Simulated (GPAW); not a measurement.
# WGe2N4 monolayer: work function by functional and basis, part 2 of 2

Wanted: work functions and dipole of WGe2N4 monolayer, with the cost of each level. Where a layer proves gapped, the work function hangs on where the smearing puts the Fermi level, and the band edges take its place.

GPAW 26.7.0; GPAW, PAW setups; layer in a repeated cell with vacuum, relaxation of atoms and in-plane cell (the session's first sound run).

So far, upper work function (eV): step 3 (plane waves, PBE) 4.73; step 5 (self-consistent run: xc = "vdW-DF2", GPAW, PAW setups, GPAW) 5.76; step 6 (OptPBE vdW: xc = "optPBE-vdW", GPAW, PAW setups, GPAW) 5.02; step 7 (self-consistent run: xc = "LDA") 5.11; step 8 (self-consistent run: xc = "RPBE") 4.57.

### Step 9. Real-space grid: mode = "fd"

Level of this step: GPAW, PAW setups; slab in vacuum (GPAW).

A real-space grid is a second complete basis, so it checks the plane-wave result.

run.py

```python
import json
import numpy as np
from ase import Atoms
from gpaw import GPAW

slab = Atoms(
    ['N', 'Ge', 'N', 'W', 'N', 'Ge', 'N'],
    positions=[
        [0.00000, 0.00000, 9.00000],
        [0.00000, 1.72251, 9.67116],
        [0.00000, 1.72251, 11.56526],
        [-0.00000, -0.00000, 12.79728],
        [-0.00000, 1.72251, 14.02929],
        [0.00000, 1.72251, 15.92340],
        [0.00000, -0.00000, 16.59456]],
    cell=[[2.98348, -0.0, 0.0], [-1.49174, 2.58377, 0.0], [0.0, 0.0, 25.5946]],
    pbc=[True, True, False])

slab.calc = GPAW(mode='fd', h=0.18, xc='PBE', kpts={'size': (12, 12, 1), 'gamma': True},
                 occupations={'name': 'fermi-dirac', 'width': 0.05}, nbands='200%',
                 convergence={'density': 1e-05}, maxiter=200,
                 poissonsolver={'dipolelayer': 'xy'},
                 symmetry={'tolerance': 1e-3}, txt='slab.txt')
result = {}
energy = slab.get_potential_energy()
fermi = slab.calc.get_fermi_level()
v = slab.calc.get_electrostatic_potential().mean((0, 1)) - fermi
n = slab.calc.get_pseudo_density().mean((0, 1))
L = slab.cell[2, 2]
z = np.arange(len(v)) * L / len(v)
low, high = slab.positions[:, 2].min(), slab.positions[:, 2].max()
below, above = np.interp([low - 6.8, high + 6.8], z, v)
slopes = [np.interp(x, z, np.gradient(v, z)) for x in (low - 6.8, high + 6.8)]
eps = np.array([[slab.calc.get_eigenvalues(k, s) for k in range(len(slab.calc.get_ibz_k_points()))]
                for s in range(slab.calc.get_number_of_spins())]) - fermi
top, bottom = eps[eps < 0].max(), eps[eps > 0].min()
dipole = slab.get_dipole_moment()[2]
print(f'energy {energy:.4f} eV, Fermi level {fermi:.4f} eV, dipole {dipole:.5f} e A')
print(f'potential 6.8 A off the faces, from the Fermi level: lower {below:.4f} eV, upper {above:.4f} eV')
print(f'slope of the potential there: lower {slopes[0]:.5f}, upper {slopes[1]:.5f} eV/A')
print(f'nearest levels on the mesh: {top:.4f} and {bottom:.4f} eV')
print('magnetic moment', round(slab.get_magnetic_moment(), 3))
result.update(energy=energy, fermi=fermi, dipole=dipole, below=below, above=above, slopes=slopes, edges=[top, bottom],
              z=z.tolist(), v=v.tolist(), n=n.tolist(), positions=slab.positions.tolist(),
              forces=slab.get_forces(apply_constraint=False).tolist(), moments=slab.get_magnetic_moments().tolist())
json.dump(result, open('result.json', 'w'))
```

Started as:

```sh
$ OMP_NUM_THREADS=1 OPENBLAS_NUM_THREADS=1 python run.py
```

What it wrote:

```text
energy -55.8561 eV, Fermi level -4.7501 eV, dipole -0.00086 e A
potential 6.8 A off the faces, from the Fermi level: lower 4.7401 eV, upper 4.7602 eV
slope of the potential there: lower -0.00000, upper 0.00000 eV/A
nearest levels on the mesh: -0.8907 and 0.8308 eV
magnetic moment 0.0
```

Run time: 7.1 min. Hardware: 1 thread of Arm Neoverse N1, shared host; peak memory 0.86 GiB.

This step gave:

```
dipole along the normal                    : -8.56e-4 e·Å
levels nearest the Fermi level on the mesh : -0.8907, 0.8308 eV from the Fermi level
upper work function                        : 4.760 eV
lower work function                        : 4.740 eV
upper ionisation energy                    : 5.651 eV
```

The highest filled level lies 0.891 eV under the Fermi level, so the ionisation energy from the upper face is 4.760 + 0.891 = 5.651 eV, against 5.620 eV in the base run.

### Step 10. Atomic orbitals: mode = "lcao"

Atom-centred orbitals end a few angstrom from the surface, which tests how much the density's tail matters.

Changes to run.py since step 9:

```diff
@@ -18,4 +18,4 @@
 
-slab.calc = GPAW(mode='fd', h=0.18, xc='PBE', kpts={'size': (12, 12, 1), 'gamma': True},
-                 occupations={'name': 'fermi-dirac', 'width': 0.05}, nbands='200%',
+slab.calc = GPAW(mode='lcao', basis='dzp', h=0.18, xc='PBE', kpts={'size': (12, 12, 1), 'gamma': True},
+                 occupations={'name': 'fermi-dirac', 'width': 0.05}, nbands='120%',
                  convergence={'density': 1e-05}, maxiter=200,
```

What it wrote:

```text
energy -52.7833 eV, Fermi level -4.7067 eV, dipole -0.00086 e A
potential 6.8 A off the faces, from the Fermi level: lower 4.6967 eV, upper 4.7167 eV
slope of the potential there: lower 0.00000, upper 0.00000 eV/A
nearest levels on the mesh: -0.8878 and 0.8327 eV
magnetic moment 0.0
```

The job ended after 7.5 min (1 thread; peak memory 0.34 GiB).

Numbers from this step:

- levels nearest the Fermi level on the mesh: -0.8878, 0.8327 eV from the Fermi level
- upper work function: 4.717 eV
- lower work function: 4.697 eV
- upper ionisation energy: 5.605 eV

The highest filled level lies 0.888 eV under the Fermi level, so the ionisation energy from the upper face is 4.717 + 0.888 = 5.605 eV, against 5.620 eV in the base run.

### Step 11. Cost and result by level

Times are for 1 thread of Arm Neoverse N1, shared host. The runs compared:

```tsv
no.	run	upper ionisation energy (eV)	time	memory (GiB)
1	pw	5.620	2.3 min	0.28
2	revPBE	5.475	2.3 min	0.28
3	vdW DF2	6.181	2.7 min	0.45
4	optPBE vdW	5.909	2.7 min	0.45
5	LDA	6.004	2.2 min	0.28
6	RPBE	5.465	2.3 min	0.28
7	fd	5.651	7.1 min	0.86
8	lcao	5.605	7.5 min	0.34
```

### Step 12. Side by side

Results and costs are gathered.

This step: comparison of work functions, dipole and cost (GPAW 26.7.0).

Ladder, by row:

```tsv
step	code	work function, upper (eV)	work function, lower (eV)	dipole (e Å)	wall time (s)	peak memory (GiB)	threads
pw	GPAW	4.726	4.706	7.65e-4	135.3	0.28	1
revPBE	GPAW	4.582	4.562	7.60e-4	135.9	0.28	1
vdW-DF2	GPAW	5.763	5.743	7.61e-4	161.3	0.45	1
optPBE-vdW	GPAW	5.016	4.996	7.61e-4	164.2	0.45	1
LDA	GPAW	5.113	5.093	7.83e-4	133.1	0.28	1
RPBE	GPAW	4.572	4.552	7.59e-4	135.3	0.28	1
fd	GPAW	4.76	4.74	-8.56e-4	424.3	0.86	1
lcao	GPAW	4.717	4.697	-8.56e-4	448.5	0.34	1
```

### Step 13. What came out

```json
{
  "work function, upper and lower face (Fermi level placed in the gap by the smearing)": "4.726 and 4.706 eV",
  "ionisation energy from the upper face (highest filled level on the mesh)": "5.62 eV",
  "electron affinity from the upper face (lowest empty Kohn-Sham level on the mesh)": "3.89 eV",
  "dipole along the normal": "7.7e-4 e Å, near the numerical noise"
}
```

With plane waves and PBE the ionisation energy from the upper face is 5.62 eV and the Kohn-Sham electron affinity 3.89 eV. The levels nearest the Fermi level on the mesh lie 1.73 eV apart, so the slab is gapped there: the smearing puts the Fermi level inside the gap, and from either face the ionisation energy is the work function plus 0.89 eV. Both are Kohn-Sham levels on the mesh, and semilocal gaps are too small, so the affinity tends to come out too large and the ionisation energy too small. Work functions of a gapped slab move with the place of the Fermi level in the gap; over the runs without a planted fault the highest filled level on the mesh lies 5.46 (RPBE) to 6.18 eV (vdW-DF2) under the upper vacuum level. With elements this heavy, spin-orbit coupling can move band edges by tenths of an eV. The small printed dipole stands for a step of -18 meV from the lower to the upper face, and the probes find 20 meV; values this small are near the numerical noise of both. The layer's cell and atoms come from the relaxation; spin-orbit coupling and temperature are left out.

[Logs are printed without paths, hosts, clocks, repeated set-up lines and the standing remarks that a program may print on its own settings, such as how far it seeks lower states.]

[Hosts, paths, dates, database ids (printed as entryN), source tags and the programs' standing remarks are cut or masked in the printed files.]
